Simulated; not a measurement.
## ZrSe2/ZrSe2 (1T bilayer): band gap by G0W0 on PBE

How far does one-shot GW move the PBE gap of ZrSe2/ZrSe2 (1T bilayer)?

Program: an electronic-structure code. Level of theory: PBE, then G0W0 on it, plane waves, PAW. Results are calculated unless marked as measured.

This is a report of a sequence of runs, with most program output left out.

## 1. Set-up

The cell holds 6 atoms: 2 Zr and 4 Se. Cell: a = 3.790 Å, b = 3.790 Å, c = 46.000 Å, α = 90.0°, β = 90.0°, γ = 120.0°. Regions: layer 1 (ZrSe2), 3 atoms (1 Zr and 2 Se); layer 2 (ZrSe2), 3 atoms (1 Zr and 2 Se). Vacuum lies along c.

The start is a generated structure, not a measured one. At the settings of the band run the largest force is still 0.10 eV/Å. The Coulomb interaction is cut off across the vacuum.

## 2. Relaxing the structure

The structure is relaxed first.

This step: DFT, PBE-D3(BJ), plane waves, PAW; PAW set soft_1.

Contents of input.yaml:

```yaml
crystal:
  lattice:
    - [3.79, 0.0, 0.0]
    - [-1.895, 3.2822362803, 0.0]
    - [0.0, 0.0, 46.0]
  atoms:
    - { symbol: Zr, position: [0.0, 0.0, 0.4319565218] }
    - { symbol: Se, position: [0.3333333333, 0.6666666667, 0.4663043478] }
    - { symbol: Se, position: [0.6666666667, 0.3333333333, 0.3976086956] }
    - { symbol: Zr, position: [0.6666666667, 0.3333333333, 0.5680434782] }
    - { symbol: Se, position: [0.0, 0.0, 0.6023913044] }
    - { symbol: Se, position: [0.3333333333, 0.6666666667, 0.5336956522] }
  periodic: [true, true, false]
kpoints:
  mp_grid: { grid: [6, 6, 1] }
hamiltonian:
  xc: pbe
  dispersion: d3bj
  pseudopotentials: { kind: paw, paw: { folder: soft_1 } }
scf:
  occupations: { method: fermi_dirac, width: 0.02 }
relax:
  f_tol: 0.01
  max_steps: 100
  cell: {}
```

On the command line:

```console
> dft run input.yaml --threads 4 --pin off --max-ram 17510MiB --backend cpu --events-out ev --progress --plain --runs-dir out
```

It took 23 s on 4 threads of Arm Neoverse V1, shared host; peak memory 1.1 GiB; 88 s of CPU time.

Relaxation path:

| step | energy less that of the first step (eV) | largest force component (eV/Å) | volume (Å³) |
| --- | --- | --- | --- |
| 1 | 0.0000 | 0.3885 | 572.23 |
| 2 | -0.0219 | 0.5272 | 564.88 |
| 3 | -0.0532 | 0.0909 | 567.23 |
| 4 | -0.0553 | 0.0257 | 566.36 |
| 5 | -0.0568 | 0.0138 | 563.44 |
| 6 | -0.0569 | 0.0006 | 562.55 |
| 7* | -0.0568 | 0.0007 | 562.55 |

Relaxation steps marked * repeat the geometry before them on a plane-wave basis chosen anew for their cell, so energy and pressure can jump there.

Forces are held to the 12 operations that the run works with; a distortion that breaks them can't arise in this run.

| cell as run | before | after | change |
| --- | --- | --- | --- |
| a (Å) | 3.790 | 3.758 | -0.8 % |
| b (Å) | 3.790 | 3.758 | -0.8 % |

The atoms that moved most (Å, along periodic axes as changes of fractional coordinates times the final cell, across vacuum about the mean position):

| atom | dx | dy | dz | length |
| --- | --- | --- | --- | --- |
| Se5 | 0.000 | 0.000 | 0.195 | 0.195 |
| Se3 | 0.000 | 0.000 | -0.195 | 0.195 |
| Zr1 | 0.000 | 0.000 | -0.183 | 0.183 |
| Zr4 | 0.000 | 0.000 | 0.183 | 0.183 |
| Se6 | 0.000 | 0.000 | 0.178 | 0.178 |
| Se2 | 0.000 | 0.000 | -0.178 | 0.178 |

Final coordinates:

```xyz
6
Lattice="3.7578 0.0000 0.0000 -1.8789 3.2544 0.0000 0.0000 0.0000 46.0000" Properties=species:S:1:pos:R:3
Zr    0.0000    0.0000   19.6874
Se    0.0000    2.1696   21.2721
Se    1.8789    1.0848   18.0954
Zr    1.8789    1.0848   26.3126
Se    0.0000    0.0000   27.9046
Se    0.0000    2.1696   24.7279
```

## 3. Bands along the symmetry lines

Levels along a band path and on the mesh show where this functional puts the band edges.

This step: DFT, PBE, plane waves, PAW; PAW set soft_1.

The cell differs from the one that the last finished run ended in (c 46.000 → 42.800 Å).

Contents of input.yaml:

```yaml
crystal:
  lattice:
    - [3.7578087134, 0.0, 0.0]
    - [-1.8789043567, 3.2543578084, 0.0]
    - [0.0, 0.0, 42.8]
  atoms:
    - { symbol: Zr, position: [0.0, 0.0, 0.4226033834] }
    - { symbol: Se, position: [0.3333333333, 0.6666666667, 0.4596277667] }
    - { symbol: Se, position: [0.6666666667, 0.3333333333, 0.3854074656] }
    - { symbol: Zr, position: [0.6666666667, 0.3333333333, 0.5773966166] }
    - { symbol: Se, position: [0.0, 0.0, 0.6145925344] }
    - { symbol: Se, position: [0.3333333333, 0.6666666667, 0.5403722333] }
  periodic: [true, true, false]
kpoints:
  mp_grid: { grid: [6, 6, 1] }
  band_path:
    path:
      - [0, 0, 0]
      - [0.5, 0, 0]
      - [0.3333333333333, 0.3333333333333, 0]
      - [0, 0, 0]
    npoints: 10
hamiltonian:
  xc: pbe
  pseudopotentials: { kind: paw, paw: { folder: soft_1 } }
scf:
  occupations: { method: fermi_dirac, width: 0.02 }
  n_extra_bands: 6
output:
  eigenvalues: true
  forces: true
  stress: true
  write_density: true
  write_potential: true
  elf: true
  volumetric_format: npy
```

Elapsed: 9.4 s, on 4 threads; peak memory 1.1 GiB; 36 s of CPU time.

Numbers from this step:

```yaml
filled_bands: 44
gap: 0.2885 eV
valence_top_at: Γ
conduction_bottom_at: M
least_direct_gap: 1.064 eV
cell_height: 42.80 Å
thickness_between_outer_atoms: 9.809 Å
ionisation_potential_top_face: 5.525 eV
electron_affinity_top_face: 5.236 eV
```

Over mesh and path the gap is 0.288 eV, from k = Γ to k = (0.500, 0.000, 0.000). The least direct gap found is 1.064 eV, at k = Γ.

The electronic bands at the labelled points (eV, zero at the top of the highest nominally filled band):

| point | band 41 | band 42 | band 43 | band 44 | band 45 | band 46 | band 47 | band 48 |
| --- | --- | --- | --- | --- | --- | --- | --- | --- |
| Γ | -0.09 | -0.09 | 0.00 | 0.00 | 1.06 | 1.06 | 1.06 | 1.06 |
| halfway | -1.18 | -1.05 | -0.98 | -0.60 | 0.72 | 0.81 | 2.17 | 2.21 |
| M | -1.80 | -1.31 | -1.15 | -1.06 | 0.29 | 0.46 | 2.61 | 2.61 |
| halfway | -2.28 | -2.07 | -1.77 | -1.43 | 1.11 | 1.23 | 2.53 | 2.61 |
| K | -2.21 | -2.09 | -2.09 | -1.75 | 1.85 | 1.85 | 2.25 | 2.37 |
| halfway | -1.84 | -1.80 | -1.12 | -0.66 | 1.27 | 1.42 | 1.66 | 1.81 |
| Γ | -0.09 | -0.09 | 0.00 | 0.00 | 1.06 | 1.06 | 1.06 | 1.06 |

ELF in the ca plane at fractional y = 0.000, with atoms of Zr and Se within 0.2 Å of it. It is the smooth field of the valence electrons, not physical close to the nuclei.

Values, 6 rows by 16 columns, each cell a mean:
```
0.00 0.00 0.00 0.00 0.00 0.01 0.07 0.14 0.61 0.60 0.14 0.06 0.01 0.07 0.12 0.31
0.00 0.00 0.00 0.00 0.00 0.06 0.37 0.54 0.29 0.29 0.55 0.31 0.07 0.46 0.46 0.14
0.00 0.00 0.00 0.00 0.01 0.17 0.63 0.74 0.40 0.42 0.74 0.53 0.16 0.73 0.63 0.16
0.00 0.00 0.00 0.00 0.01 0.14 0.58 0.72 0.33 0.35 0.72 0.49 0.14 0.69 0.61 0.14
0.00 0.00 0.00 0.00 0.00 0.03 0.25 0.39 0.40 0.39 0.40 0.21 0.04 0.30 0.34 0.19
0.00 0.00 0.00 0.00 0.00 0.00 0.04 0.09 0.58 0.58 0.09 0.04 0.00 0.03 0.07 0.34
```
Columns run along c (16.0 Å, from fractional 0.22 to 0.59 of the cell), rows up along a (3.8 Å). Atoms in or near the plane, at fractional coordinates: Zr at (0.42, 0.00).

Electrostatic potential energy in the ca plane at fractional y = 0.000, with atoms of Zr and Se within 0.2 Å of it. With pseudopotentials it is smooth inside the atoms' cores, unlike the true potential.

Ten even steps from '0' (-43 eV) to '9' (0 eV), each cell a mean:
```
99999999999999999999872000058999999999999999
99999999999999999999985100378999999999999988
99999999999999999999887655788999999999998888
99999999999999999998888888888899999998888777
99999999999999999998888999988889999998777766
99999999999999999998888888888889999998888766
99999999999999999999888777888899999999888877
99999999999999999999986322578999999999999888
99999999999999999999873000168999999999999998
99999999999999999999861000048999999999999999
```
Columns run along c (16.0 Å, from fractional 0.22 to 0.59 of the cell; values clipped at the 3rd and 97th percentile), rows up along a (3.8 Å). Atoms in or near the plane, at fractional coordinates: Zr at (0.42, 0.00).

## 4. G0W0 on the 6×6×1 mesh

G0W0 replaces the xc potential by a self-energy built once from the orbitals of the start. Levels are corrected in the window of bands that the input names, at points of the mesh.

This step: G0W0 on PBE, plane waves, PAW; PAW set soft_1.

input.yaml, the sections that differ from step 3:

```yaml
kpoints:
  mp_grid: { grid: [6, 6, 1] }
scf:
  occupations: { method: fixed }
  convergence: { dr2_threshold: 1.0e-10 }
gw:
  n_empty_bands: 771
  ecut_chi: 75.0
  qp_bands: [v2, c2]
  qp_kpoints: band_edges
  screening: { model: contour_deformation }
# crystal, hamiltonian: as in step 3
# output: removed
```

Elapsed: 16 min, on 4 threads; peak memory 7 GiB.

This step gave:

```
bands summed                                    : 815
plane waves in the screening matrix             : 799
q-points in the mesh                            : 36
G0W0 gap over the corrected points              : 0.9763 eV
k of the valence top                            : 0, 0, 0
k of the conduction bottom                      : 0, -0.5, 0
starting gap on the mesh                        : 0.2884 eV
Z at the valence top                            : 0.7068
Z at the conduction bottom                      : 0.7008
least direct G0W0 gap over the corrected points : 1.891 eV
```

Over 4 of 7 irreducible mesh points the G0W0 gap is 0.976 eV, from k = Γ to k = (0.000, -0.500, 0.000). The PBE gap of this run on the mesh is 0.288 eV. The two states that bound the G0W0 gap lie that far apart at the start, so the correction of the gap is 0.976 − 0.288 = +0.688 eV. The start of this run differs from the step before in occupations.

Labels follow the order of the start: v1 is the top filled band, c1 the lowest empty one; levels that stay degenerate share a row, the window can cut a multiplet, doubted levels are not marked in this list, bands outside the window were not corrected, and the list may be a part of the corrected levels. The levels before and after the correction (eV, zero at the valence-band top of each column):

|  | conduction bottom | valence top |
| --- | --- | --- |
| Kohn-Sham | 0.29 | 0.00 |
| G0W0 | 0.98 | 0.00 |

|  | level | occupation | energy (eV) |
| --- | --- | --- | --- |
| Kohn-Sham | Γ v2-v1 | 2 | 0.000 |
| Kohn-Sham | Γ c1-c2 | 0 | 1.064 |
| Kohn-Sham | (0 -0.5 0) v2 | 2 | -1.148 |
| Kohn-Sham | (0 -0.5 0) v1 | 2 | -1.061 |
| Kohn-Sham | (0 -0.5 0) c1 | 0 | 0.288 |
| Kohn-Sham | (0 -0.5 0) c2 | 0 | 0.456 |
| G0W0 | Γ v2-v1 | 2 | 0.000 |
| G0W0 | Γ c1-c2 | 0 | 1.891 |
| G0W0 | (0 -0.5 0) v2 | 2 | -1.248 |
| G0W0 | (0 -0.5 0) v1 | 2 | -1.155 |
| G0W0 | (0 -0.5 0) c1 | 0 | 0.976 |
| G0W0 | (0 -0.5 0) c2 | 0 | 1.164 |

The parts of the quasiparticle energy for the two states that bound the G0W0 gap, in eV on the run's own scale (QP = start + Σx + Σc − Vxc, with Σc at the quasiparticle energy):

| edge | k | band | start | Σx | Σc | Vxc | Z | QP |
| --- | --- | --- | --- | --- | --- | --- | --- | --- |
| valence top | Γ | 43 | −5.525 | −17.482 | 1.438 | −15.751 | 0.707 | −5.818 |
| conduction bottom | (0.000, -0.500, 0.000) | 45 | −5.236 | −10.075 | −4.042 | −14.512 | 0.701 | −4.842 |

## 5. Spin-orbit coupling in PBE

This run has two-component orbitals with spin-orbit coupling.

This step: DFT, PBE with spin-orbit coupling, plane waves, PAW; PAW set soft_1.

input.yaml, as its differences from that of step 4:

```diff
@@ -15,13 +15,21 @@
   mp_grid: { grid: [6, 6, 1] }
+  band_path:
+    path: [[0.0, 0.0, 0.0], [0.5, 0.0, 0.0], [0.3333333333, 0.3333333333, 0.0]]
+    npoints: 1
 hamiltonian:
   xc: pbe
-  pseudopotentials: { kind: paw, paw: { folder: soft_1 } }
+  pseudopotentials: { kind: paw_fr, paw: { folder: soft_1 } }
 scf:
-  occupations: { method: fixed }
-  convergence: { dr2_threshold: 1.0e-10 }
-gw:
-  n_empty_bands: 771
-  ecut_chi: 75.0
-  qp_bands: [v2, c2]
-  qp_kpoints: band_edges
-  screening: { model: contour_deformation }
+  occupations: { method: fermi_dirac, width: 0.02 }
+  n_extra_bands: 12
+magnetization:
+  noncollinear: true
+  spin_orbit: true
+output:
+  eigenvalues: true
+  forces: true
+  stress: true
+  write_density: true
+  write_potential: true
+  elf: true
+  volumetric_format: npy
```

Run time: 51 s. Hardware: 4 threads; peak memory 3.2 GiB.

This step gave:

```yaml
gap: 0.1329 eV
valence_top_at: Γ
conduction_bottom_at: M
least_direct_gap: 0.9009 eV
cell_height: 42.80 Å
thickness_between_outer_atoms: 9.809 Å
ionisation_potential_top_face: 5.364 eV
electron_affinity_top_face: 5.231 eV
```

Over mesh and listed points the gap is 0.133 eV, from k = Γ to k = (0.500, 0.000, 0.000). The least direct gap found is 0.901 eV, at k = Γ. PBE+SOC against PBE: 0.133 − 0.288 = −0.155 eV, with the same mesh, set of files (read in its fully relativistic form for the spin-orbit run) and cutoff, and both edges at the same k points. The spin-orbit run sees mesh and listed points alone, so its gap is an upper bound: the coupling can move an edge off these points, and the change over the zone, its sign included where it is small, is not known. The program's warnings for this run: xc potential rough in thin density.

## 6. The runs together

Each gap is the least one over the points named; times are wall times on shared hosts, not benchmarks. A G0W0 time includes the run's own self-consistent start. Runs with listed points see these and the mesh alone, so an edge that moves elsewhere is missed. Rows marked * are further runs, not shown as steps, whose inputs differ from the G0W0 step on the same start in the columns given; solver thresholds can differ too. Symmetry makes (0.500, 0.000, 0.000) and (0.000, -0.500, 0.000) one point.

| level | mesh | files, cutoff | bands summed, screening | points | gap (eV) | valence top | conduction bottom | least direct gap (eV) | time |
| --- | --- | --- | --- | --- | --- | --- | --- | --- | --- |
| PBE | 6×6×1 | soft_1 PAW, 420 eV | - | mesh and path | 0.288 | Γ | (0.500, 0.000, 0.000) | 1.064 | 9.4 s |
| PBE+SOC | 6×6×1 | soft_1 PAW, 420 eV | - | mesh and listed points | 0.133 | Γ | (0.500, 0.000, 0.000) | 0.901 | 51 s |
| G0W0@PBE* | 6×6×1 | soft_1 PAW, 420 eV | 356, 41 eV | 4 of 7 irreducible mesh points | 0.882 | Γ | (0.000, -0.500, 0.000) | 1.816 | 2.8 min |
| G0W0@PBE | 6×6×1 | soft_1 PAW, 420 eV | 815, 75 eV | 4 of 7 irreducible mesh points | 0.976 | Γ | (0.000, -0.500, 0.000) | 1.891 | 16 min |

## 7. Summary of results

```yaml
pbe_gap_over_mesh_and_path: 0.288 eV, from k = Γ to k = (0.500, 0.000, 0.000)
g0w0_pbe_gap_over_4_of_7_irreducible_mesh_points: 0.976 eV, from k = Γ to k = (0.000, -0.500, 0.000)
pbe_soc_gap_over_mesh_and_listed_points: 0.133 eV
gw_settings: 6×6×1 mesh, 771 empty bands, screening to 75 eV, PAW set soft_1 files
known_limits: finite bands, screening cutoff and k mesh; no spin-orbit coupling in G0W0
```

Over 4 of 7 irreducible mesh points the G0W0 gap is 0.976 eV, from k = Γ to k = (0.000, -0.500, 0.000). The PBE gap of this run on the mesh is 0.288 eV. The two states that bound the G0W0 gap lie that far apart at the start, so the correction of the gap is 0.976 − 0.288 = +0.688 eV. The valence state moves by −5.818 − (−5.525) = −0.293 eV and the conduction state by −4.842 − (−5.236) = +0.394 eV, on the run's own scale; with 356 bands the edge states move by +0.009 and +0.603 eV, so the split between the edges depends on the bands and cutoff. Both edges that PBE shows over mesh and path lie at k points where levels were corrected. Levels at other points were not corrected, so a lower G0W0 gap elsewhere in the zone is not ruled out. From 356 bands and 41 eV to 815 bands and 75 eV the gap moves by 0.976 − 0.882 = +0.094 eV; bands and screening cutoff rise together, so their parts are not told apart. Two runs can't test a law of convergence, so the limit is not known. PBE+SOC against PBE: 0.133 − 0.288 = −0.155 eV, with the same mesh, set of files (read in its fully relativistic form for the spin-orbit run) and cutoff, and both edges at the same k points. The spin-orbit run sees mesh and listed points alone, so its gap is an upper bound: the coupling can move an edge off these points, and the change over the zone, its sign included where it is small, is not known. What spin-orbit coupling does to the G0W0 levels was not computed, so no sum with the G0W0 gap is formed. The G0W0 runs are scalar-relativistic. No pair of G0W0 runs that differ in the mesh alone is shown (6×6×1 is a supercell whose nearest images lie 23 Å apart), so the error from the mesh is not known here. G0W0 is shown with one set of atomic data (soft_1 PAW), so the error from the files is not known here.

[Paths, hosts, dates, memory and timing lines, banners, echoed tables and standing remarks are left out of the program output.]

[Logs are printed without paths, hosts, clocks, repeated set-up lines and the standing remarks that a program may print on its own settings, such as how far it seeks lower states.]

[Runs of the session that timed out or met a known fault of the program may be left out.]

[Cells called generated may have been cut or substituted from an entry of the Crystallography Open Database or the Materials Project.]

[Hosts, paths, dates, database ids (printed as entryN), source tags and the programs' standing remarks are cut or masked in the printed files.]
